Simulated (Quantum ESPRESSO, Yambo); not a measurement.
Planning a run of Yambo 5.3.0 on BeTe (honeycomb monolayer). The input:

```
optics
bss
bse
em1s
dipoles
rim_cut
rim_w
RandQpts= 3000000
RandGvec= 100 RL
CUTGeo= "slab z"
RandGvecW= 9 RL
Chimod= "HARTREE"
BSKmod= "SEX"
BSEmod= "resonant"
BSSmod= "d"
BSENGexx= 30 Ry
BSENGBlk= 6 Ry
% BSEQptR
 1 | 1 |
%
% BSEBands
 8 | 17 |
%
% BEnRange
 0 | 11 | eV
%
% BDmRange
 0.1 | 0.1 | eV
%
BEnSteps= 111
% BLongDir
 1 | 0 | 0 |
%
% BndsRnXs
 1 | 53 |
%
NGsBlkXs= 6 Ry
% LongDrXs
 1 | 1 | 0 |
%
% KfnQP_E
 2.528 | 1.0 | 1.0 |
%
WRbsWF
```

```sh
OMP_NUM_THREADS=1 mpirun -n 4 yambo -F bse2.in -J bse2 -C bse2 > bse2.log
```

The stored states that it reads are on a 6×6×1 mesh. The cell holds 2 atoms: 1 Be and 1 Te. Its edges and angles: a = 4.032 Å, b = 4.032 Å, c = 14.000 Å, α = 90.0°, β = 90.0°, γ = 120.0°. Vacuum lies along c.

How long will it take on 4 MPI ranks of Arm Neoverse V2, shared host, and how much memory?

It took 55 s; on shared hardware allow 28 s to 1.8 min. Peak host memory was 2.2 GiB.

The kernel grows as the square of the matrix size, and full diagonalisation as its cube.

[Paths, hosts, dates, memory and timing lines, banners, echoed tables and standing remarks are left out of the program output.]

[Logs are printed without paths, hosts, clocks, repeated set-up lines and the standing remarks that a program may print on its own settings, such as how far it seeks lower states.]

[Runs of the session that timed out or met a known fault of the program may be left out.]

[Hosts, paths, dates, database ids (printed as entryN), source tags and the programs' standing remarks are cut or masked in the printed files.]

[This study's Quantum ESPRESSO runs used version 7.5.]
